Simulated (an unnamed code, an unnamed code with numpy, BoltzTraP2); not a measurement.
# LiScSe2 (invented, CuAu-ordered zincblende type): Seebeck coefficient, 900 K against p-type doping, fitted and tested on a withheld row

System: LiScSe2 (invented, CuAu-ordered zincblende type), 1 Li, 1 Sc and 2 Se in the cell, space group P-4m2. Cell as run: a = 4.209, b = 4.209, c = 6.029 Å, angles 90.0, 90.0, 90.0°, 4 atoms. From the study “LiScSe2 (invented, CuAu-ordered zincblende type): band edges, effective masses and transport”.

Method: DFT PBE, scalar-relativistic, plane waves, PAW (unnamed code). Settings shared by all rows: cutoff 420 eV. Semilocal functionals usually give gaps that are too small, and light masses that are too light along with them. Spin–orbit coupling is left out, which can shift and split bands of the heavier elements. The structure was built on a prototype and is not known to exist; its stability against other structures was not tested.

Boltzmann transport in rigid bands with a constant relaxation time, without phonon drag. Mean of the diagonal.

Results; the value marked ? is withheld:

| p-type doping (cm⁻³) | Seebeck coefficient, 900 K (μV/K) |
| --- | --- |
| 1.000e17 | 1040.8 |
| 1.000e18 | 842.4 |
| 3.000e18 | 747.7 |
| 1.000e19 | 644.0 |
| 3.000e19 | 549.4 |
| 1.000e20 | 445.7 |
| 3.000e20 | ? |
| 1.000e21 | 248.9 |

Q: Fit the rows given and predict the Seebeck coefficient, 900 K at p-type doping = 3.000e20 cm⁻³.

**Law.** For a non-degenerate semiconductor the Seebeck coefficient moves by (k/e) ln 10 = 198 μV/K for each decade of carriers, a straight line in log10 n. Only rows with |S| over 200 μV/K (a picked bound, near the onset of degeneracy) and past any maximum of |S| are used. In symbols, S = c0 + c1 log10 n, with Seebeck coefficient, 900 K in μV/K.

**Fit.** Least squares on 7 rows: the means are 18.9934 for log10 n and 645.557 for the value; the sums about the means are Sxx = 10.5008 and Sxy = -2079.79. So c1 = Sxy/Sxx = -198.061 and c0 = 645.557 − c1 × 18.9934 = 4407.41.

| p-type doping (cm⁻³) | log10 n | computed | fit | computed − fit |
| --- | --- | --- | --- | --- |
| 1.000e17 | 17 | 1040.8 | 1040.37 | 0.43 |
| 1.000e18 | 18 | 842.4 | 842.31 | 0.09 |
| 3.000e18 | 18.477 | 747.7 | 747.84 | -0.14 |
| 1.000e19 | 19 | 644.0 | 644.25 | -0.25 |
| 3.000e19 | 19.477 | 549.4 | 549.78 | -0.38 |
| 1.000e20 | 20 | 445.7 | 446.19 | -0.49 |
| 1.000e21 | 21 | 248.9 | 248.13 | 0.77 |

The slope is -198 μV/K a decade, 100 % of the non-degenerate 198.

**Prediction.** At p-type doping = 3.000e20 cm⁻³, log10 n = 20.477, so the law predicts 351.71 μV/K. The computed value is 351.5 μV/K, 0.21 below the prediction (0.1 % of it). The row lies between fitted rows, so this is an interpolation. The miss is smaller than the rms residual of the fit, 0.42.

Measured cost of this study's runs, whether or not they are used above (unnamed code, PBE, LiScSe2, 4 atoms, cutoff 420 eV), all on 2 threads of Arm Neoverse V2, shared host:

| run | k-mesh | dense mesh | runs | wall time |
| --- | --- | --- | --- | --- |
| SCF | 4×4×4 | – | 1 | 2.2 s |
| cell relaxation | 4×4×4 | – | 1 | 13 s |
| cell relaxation | 6×6×6 | – | 2 | 20 to 24 s each |
| SCF, dense-mesh levels and bands, from a saved state | 6×6×6 | 14×14×10 | 1 | 30 s |
| SCF and states at listed k-points, from a saved state | 6×6×6 | – | 3 | 5.9 to 26 s each |

[Hosts, paths, dates, database ids (printed as entryN), source tags and the programs' standing remarks are cut or masked in the printed files.]
